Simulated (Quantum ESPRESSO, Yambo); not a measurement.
# A GW chain in Yambo: WS2 (2H monolayer), part 3 of 3

How does a plane-wave GW calculation on WS2 (2H monolayer) run from the first input to the gap?

Quantum ESPRESSO 7.5 and Yambo 5.3.0; PBE and many-body steps on it, plane waves. Known limits of the many-body steps: not at the basis limit; no spin-orbit coupling.

So far. Step 4 (Bands along the symmetry lines): The gap is 1.811 eV, as in the run before at this level. Step 5 (Empty states on the mesh, 9×9×1 mesh, 109 bands): On this mesh the gap is 1.811 eV.

## Step 7: Screening and self-energy, 9×9×1 mesh, 109 bands, screening to 129.3 eV

Now the one-shot GW correction: screening in the RPA, then the self-energy of the levels asked for.

This step: G0W0 on PBE, plane waves, norm-conserving pseudopotentials.

Contents of gw1.in:

```
HF_and_locXC
gw0
dyson
ppa
em1d
rim_cut
rim_w
RandQpts= 3000000
RandGvec= 100 RL
CUTGeo= "slab z"
RandGvecW= 9 RL
EXXRLvcs= 62 Ry
VXCRLvcs= 248 Ry
Chimod= "HARTREE"
% BndsRnXp
 1 | 109 |
%
NGsBlkXp= 9.5 Ry
% LongDrXp
 1 | 1 | 0 |
%
% GbndRnge
 1 | 109 |
%
DysSolver= "n"
ExtendOut
PPAPntXp= 27.21138 eV
% QPkrange
 12 | 12 | 12 | 15 |
 1 | 1 | 12 | 15 |
%
```

Started as:

```sh
OMP_NUM_THREADS=2 mpirun -n 8 yambo -F gw1.in -J gw1 -C gw1 > gw1.log
```

What it wrote:

```text
 Yambo, version 5.3.0

 [02] CORE Variables Setup
 =========================

  [... cell, symmetries and grids as in the set-up ...]

  [02.05] Energies & Occupations
  ==============================

  [X] === General ===
  [X] Electronic Temperature                        :  0.000000  0.000000 [eV K]
  [X] Bosonic    Temperature                        :  0.000000  0.000000 [eV K]
  [X] Finite Temperature mode                       : no
  [X] El. density                                   :  0.18475E+24 [cm-3]
  [X] Fermi Level                                   :  0.647897 [eV]

  [X] === Gaps and Widths ===
  [X] Conduction Band Min                           :  1.811259 [eV]
  [X] Valence Band Max                              :  0.000000 [eV]
  [X] Filled Bands                                  :  13
  [X] Empty Bands                                   :   14  109
  [X] Direct Gap                                    :  1.811259 [eV]
  [X] Direct Gap localized at k                     :  12
  [X] Indirect Gap                                  :  1.811259 [eV]
  [X] Indirect Gap between kpts                     :  12  12
  [X] Last valence band width                       :  1.187908 [eV]
  [X] 1st conduction band width                     :  1.058887 [eV]

 [03] Transferred momenta grid and indexing
 ==========================================

 IBZ Q-points                                      :  12
 BZ  Q-points                                      :   81

 K/Q-points units:
 rlu = crystal or reduced units; cc = cartesian coordinates; iku = interal k-units

 Q [ 1]         [rlu]:  0.000000  0.000000  0.000000
 Q [ 2]         [rlu]: -0.48543E-17  0.11111       0.0000
 Q [ 3]         [rlu]: -0.97086E-17  0.22222       0.0000
 Q [ 4]         [rlu]: -0.14563E-16  0.33333       0.0000
 Q [ 5]         [rlu]: -0.19417E-16  0.44444       0.0000
 Q [ 6]         [rlu]:  0.111111  0.111111  0.000000
 Q [ 7]         [rlu]:  0.111111  0.222222  0.000000
 Q [ 8]         [rlu]:  0.111111  0.333333  0.000000
 Q [ 9]         [rlu]:  0.111111  0.444444  0.000000
 Q [10]         [rlu]:  0.222222  0.222222  0.000000
 Q [11]         [rlu]:  0.222222  0.333333  0.000000
 Q [12]         [rlu]:  0.333333  0.333333  0.000000

 [04] Coloumb potential Random Integration (RIM)
 ===============================================

 Performing RIM of v_slab

  [04.01] RIM initialization
  ==========================

  * Diagonal components only detected *

  8 x (sBL volume)        :  0.025796 [a.u.]
  sBZ random points       :  3000000
  Points outside the sBZ  :  24000829
  RL volume               :  0.261184 [a.u.]
  Integrated volume       :  0.261175 [a.u.]

  [04.02] RIM integrals
  =====================

  Gamma point sphere radius             :  0.031430 [a.u.]
  Points outside the sphere             :  2398884
  [Int_sBZ(q=0) 1/q^2]*(Vol_sBZ)^(-1/3) =:  7.374425
                                 should be <:  7.795600

  Summary of Coulomb integrals for non-metallic bands |Q|[au] RIM/Bare

  Q [1] 0.100000E-4 0.945973 * Q [2] 0.133855 0.949814
  Q [6] 0.231844 1.008573 * Q [3] 0.267710 1.013377
  Q [7] 0.354148 1.014345 * Q [4] 0.401566 1.012860
  Q [10] 0.463688 1.010563 * Q [8] 0.482622 1.009960
  Q [5] 0.535421 1.008387 * Q [11] 0.583461 1.007140
  Q [9] 0.613402 1.006517 * Q [12] 0.695532 1.005079
  Non-periodic chartesian directions : none
  Optical renormalization            :  30.23562 [au]
  Polarizability dimension           : length

 [05] Coloumb potential CutOffslab
 =================================

 Cut directionsZ
 Slab Cutoff:Z
 Symmetry test passed : yes

 [06] Dipoles
 ============

  [06.01] Setup: observables and procedures
  =========================================

  [WARNING] [x,Vnl] slows the Dipoles computation. To neglect it rename the ns.kb_pp file

 [07] Dynamic Dielectric Matrix (PPA)
 ====================================

 [SLK-Inversion]  Pools        :  2
 [SLK-Inversion]  BLACS grid   :  2  2

 [WR./gw1//ndb.pp]---------------------------------------------------------------
  Brillouin Zone Q/K grids (IBZ/BZ)                :   12   81   12   81
  RL vectors                                       :   9989 [WF]
  Coulomb cutoff potential                         : slab z
  Electronic Temperature                           :  0.000000 [K]
  Bosonic    Temperature                           :  0.000000 [K]
  PPA    diel. fun.  energies                      : Perdew, Burke & Ernzerhof(X)+Perdew, Burke & Ernzerhof(C)
  wavefunctions                                    : Perdew, Burke & Ernzerhof(X)+Perdew, Burke & Ernzerhof(C)
  Global Gauge                                     : length
  X matrix size                                    :   469
  X band range                                     :    1  109
  X e/h energy range                               : -1.000000 -1.000000 [eV]
  X Time ordering                                  : R
  X Hxc Kernel                                     : HARTREE
  X Drude frequency                                :  0.000000  0.000000
  X poles                                          :  100.0000 [o/o]
  RL vectors in the sum                            :   9989
  [r,Vnl] included                                 : yes
  Field direction                                  :  0.707107E-5  0.707107E-5   0.00000
  BZ energy Double Grid                            : no
  BZ energy DbGd points                            : 0
  BZ Q point size factor                           : -1.000000
  X Optical Averaged directions                    : none

 [08] Local Exchange-Correlation + Non-Local Fock
 ================================================

 [VXC] Plane waves :   62407
 [EXS] Plane waves :   7845

 QP @ state[ 1 ] K range:  1  1
 QP @ state[ 1 ] b range:  12  15
 QP @ state[ 2 ] K range:  12  12
 QP @ state[ 2 ] b range:  12  15

 [xc] Functional : Perdew, Burke & Ernzerhof(X)+Perdew, Burke & Ernzerhof(C)
 [xc] LIBXC used to calculate xc functional
  PP Number of Atomic Species                      :  2
  NLCC RL compoments                               :   62407
  PP Number of Atomic Species                      :  2
  NLCC RL compoments                               :   62407

 [xc] E_xc :  -12.19807 [Ha]
      E_xc :  -24.39614 [Ry]

  Local XC kind (lXC) : Perdew, Burke & Ernzerhof(X)+Perdew, Burke & Ernzerhof(C)
  Non-Local XC kind (nlXC) : Hartree-Fock

  Corrections @ K [1] :  [eV]
 <12|nlXC|12> = -17.25804  0.14083E-17 <12|lXC|12> = -15.38880 -0.75527E-15
 <13|nlXC|13> = -15.29610  0.38272E-17 <13|lXC|13> = -14.44352  0.47204E-16
 <14|nlXC|14> = -10.50593 -0.92667E-18 <14|lXC|14> = -15.14422  0.18882E-15
 <15|nlXC|15> = -10.50593  0.34908E-17 <15|lXC|15> = -15.14422 -0.27301E-32

  Corrections @ K [12] :  [eV]
 <12|nlXC|12> = -17.31958 -0.28524E-17 <12|lXC|12> = -14.09718 -0.94408E-16
 <13|nlXC|13> = -15.61254  0.71347E-17 <13|lXC|13> = -15.21875 -0.18882E-15
 <14|nlXC|14> = -12.09123 -0.13312E-17 <14|lXC|14> = -16.30594 -0.94408E-16
 <15|nlXC|15> = -9.213629  0.14566E-17 <15|lXC|15> = -14.23274  0.11555E-29

  [08.01] Hartree-Fock occupations report
  =======================================

  [Hartree-Fock] === General ===
  [Hartree-Fock] Electronic Temperature             :  0.000000  0.000000 [eV K]
  [Hartree-Fock] Bosonic    Temperature             :  0.000000  0.000000 [eV K]
  [Hartree-Fock] Finite Temperature mode            : no
  [Hartree-Fock] El. density                        :  0.18475E+24 [cm-3]
  [Hartree-Fock] Fermi Level                        :  0.647897 [eV]

  [Hartree-Fock] === Gaps and Widths ===
  [Hartree-Fock] Conduction Band Min                :  2.095876 [eV]
  [Hartree-Fock] Valence Band Max                   : -0.156993 [eV]
  [Hartree-Fock] Filled Bands                       :  13
  [Hartree-Fock] Empty Bands                        :   14  109
  [Hartree-Fock] Direct Gap                         :  2.707808 [eV]
  [Hartree-Fock] Direct Gap localized at k          :  11
  [Hartree-Fock] Indirect Gap                       :  2.252869 [eV]
  [Hartree-Fock] Indirect Gap between kpts          :   2   7
  [Hartree-Fock] Last valence band width            :  1.030914 [eV]
  [Hartree-Fock] 1st conduction band width          :  5.412562 [eV]

 [09] Dyson equation: Newton solver
 ==================================

  [09.01] RIM-W interpolation
  ===========================

  [WARNING] RIM-W works only for 2D semiconductors with slab cutoff
  Found compatible q grid: 2D
  q_min[ 1 ]:  0.11111      0.23790E-11   0.0000     [rlu]
   0.111111  0.055556  0.000000 [iku]
  q_min[ 2 ]:  0.48543E-17  0.11111       0.0000     [rlu]
  -0.80516E-11  0.11111       0.0000     [iku]
  G-vectors :   9
  G-vectors loaded:   63
  Number of interpolated frequencies:  2

  Evaluating coefficients q = 0
  Evaluating coefficients q = 0

  [09.02] RIM-W integrals
  =======================

  8 x (sBL volume)        :  0.025796 [a.u.]
  sBZ random points       :  3000000
  Points outside the sBZ  :  24000829
  RL volume               :  0.261184 [a.u.]
  Integrated volume       :  0.261175 [a.u.]

  [09.03] RIM integrals
  =====================

  Comparison between head Wc = W - v averages: < Wc > [au] RIM-W/RIM

   < -Wc [Q = 1] > 0.278186E-1 0.392809E-4 * < -Wc [Q = 2] > 0.005192 0.005073
   < -Wc [Q = 3] > 0.001077 0.001061 * < -Wc [Q = 4] > 0.390071E-3 0.386669E-3
   < -Wc [Q = 5] > 0.183750E-3 0.182721E-3 * < -Wc [Q = 6] > 0.001525 0.001497
   < -Wc [Q = 7] > 0.537737E-3 0.532361E-3 * < -Wc [Q = 8] > 0.242277E-3 0.240826E-3
   < -Wc [Q = 9] > 0.127592E-3 0.127063E-3 * < -Wc [Q = 10] > 0.269500E-3 0.267865E-3
   < -Wc [Q = 11] > 0.146684E-3 0.146097E-3 * < -Wc [Q = 12] > 0.906950E-4 0.904337E-4

  Comparison between head Wc = W - v averages: < Wc > [au] RIM-W/RIM

   < -Wc [G = 1,G`=0] > 0.278186E-1 0.392809E-4 * < -Wc [G = 2,G`=0] >-0.001383 0.000000
   < -Wc [G = 3,G`=0] >-0.001383 0.000000 * < -Wc [G = 4,G`=0] >-0.618034E-6  0.00000
   < -Wc [G = 5,G`=0] >-0.618034E-6  0.00000 * < -Wc [G = 6,G`=0] > 0.100067E-3  0.00000
   < -Wc [G = 7,G`=0] > 0.100067E-3  0.00000 * < -Wc [G = 8,G`=0] >-0.142907E-4  0.00000
   < -Wc [G = 9,G`=0] >-0.142907E-4  0.00000

 [10] G0W0 (W PPA)
 =================

 [  GW  ] Bands range     :    1  109
 [GW/PPA] G damping       :  0.100000 [eV]

 QP @ state[ 1 ] K range:  1  1
 QP @ state[ 1 ] b range:  12  15
 QP @ state[ 2 ] K range:  12  12
 QP @ state[ 2 ] b range:  12  15

  Sc/G bands                                       :    1  109
  Sc/G damping                                     :  0.100000 ev
  Sc bands terminator                              : no
  Sx RL components                                 :   7845

  QP @ state[ 1 ] K range                          :  1  1
  QP @ state[ 1 ] b range                          :  12  15
  QP @ state[ 2 ] K range                          :  12  12
  QP @ state[ 2 ] b range                          :  12  15
  GF energies kind                                 : Perdew, Burke & Ernzerhof(X)+Perdew, Burke & Ernzerhof(C)
  GF WF`s kind                                     : Perdew, Burke & Ernzerhof(X)+Perdew, Burke & Ernzerhof(C)
  Xs energies kind                                 : Perdew, Burke & Ernzerhof(X)+Perdew, Burke & Ernzerhof(C)
  Xs WF`s kind                                     : Perdew, Burke & Ernzerhof(X)+Perdew, Burke & Ernzerhof(C)

 [14] Game Over & Game summary
```

This step gave:

```
G0W0 gap on the points computed              : 2.864 eV
starting gap on the mesh                     : 1.811 eV
k of the valence top                         : 0.3333, 0.3333, 0
k of the conduction bottom                   : 0.3333, 0.3333, 0
least direct G0W0 gap on the computed points : 2.864 eV
Z at the valence top                         : 0.7672
Z at the conduction bottom                   : 0.7669
```

The gap on the mesh goes from 1.81 eV to 2.86 eV, a correction of +1.05 eV.

Limits: finite bands, cutoff and mesh; no spin-orbit coupling. v1 is the top filled band, c1 the lowest empty one. Levels before and after the correction, in eV, zero at the valence-band top of each column:

```tsv
	conduction bottom	valence top
Kohn-Sham	1.81	0.00
G0W0	2.86	0.00
```

```tsv
	level	energy (eV)
Kohn-Sham	(0.333 0.333 0) v2	-2.370
Kohn-Sham	(0.333 0.333 0) v1	0.000
Kohn-Sham	(0.333 0.333 0) c1	1.811
Kohn-Sham	(0.333 0.333 0) c2	3.334
G0W0	(0.333 0.333 0) v2	-2.929
G0W0	(0.333 0.333 0) v1	0.000
G0W0	(0.333 0.333 0) c1	2.864
G0W0	(0.333 0.333 0) c2	4.314
```

## Step 8: Where the time went

Times are wall times on the hardware named with each run, good to a factor of about two.

```tsv
step	time	memory (GiB)
relaxation	16 min	1.5
ground state	8.6 s	1.0
bands along the symmetry lines	4.2 s	1.1
empty states on the mesh	10 s	1.0
```

## Step 9: Outcome

- PBE gap: 1.81 eV, direct
- G0W0 gap on the mesh: 2.86 eV
- GW settings: 9×9×1 mesh, 109 bands, screening to 129.3 eV, Godby-Needs plasmon pole
- known limits: not at the basis limit; no spin-orbit coupling

In words: G0W0 moves the gap on the mesh from 1.81 eV to 2.86 eV (+1.05 eV), with Z of 0.77 and 0.77 at the edges. Only 2 of the mesh's irreducible points were corrected, so a valley elsewhere could overtake. The dearest step here is «relaxation». Against experiment, by G0W0@PBE: the direct gap of 2.86 eV lies +0.63 eV from the measured 2.238 ± 0.003 eV (electronic, 4 K, encapsulated, 2019); the gap of 2.86 eV lies +0.59 eV from the measured 2.27 eV (electronic, 70 K, on fused silica, 2017); the gap of 2.86 eV lies +0.72 eV from the measured 2.14 eV (transport, 240 K, 2014); the direct gap of 2.86 eV lies +0.86 eV from the measured 2 eV (exciton, on Al2O3, 2016); the direct gap of 2.86 eV lies +0.89 eV from the measured 1.97 eV (exciton, 2020). An exciton line or allowed optical edge lies below the quasiparticle gap by the binding energy; a forbidden edge can push the onset above it. The computed sheet is free-standing; a substrate or cover screens it further and lowers both gap and binding, while the exciton line moves little. The calculation has static nuclei and no excitons; a measured gap holds zero-point and thermal motion, which mostly lowers it. A miss this large is more than these effects usually give: the weak screening of a free sheet binds excitons tightly, and optical edges lie far under the quasiparticle gap. With atoms this heavy the missing spin-orbit coupling can matter too. Bands and cutoff are finite, so the gap is not at the basis limit. The miss can reach some tenths of an eV and take either sign; the mesh is an error of its own. In the G0W0 run levels were corrected at 2 k points alone, so a gap called «on the mesh» is the least over those, and an edge elsewhere would be missed.

[Paths, hosts, dates, memory and timing lines, banners, echoed tables and standing remarks are left out of the program output.]

[Logs are printed without paths, hosts, clocks, repeated set-up lines and the standing remarks that a program may print on its own settings, such as how far it seeks lower states.]

[Runs of the session that timed out or met a known fault of the program may be left out.]

[Hosts, paths, dates, database ids (printed as entryN), source tags and the programs' standing remarks are cut or masked in the printed files.]
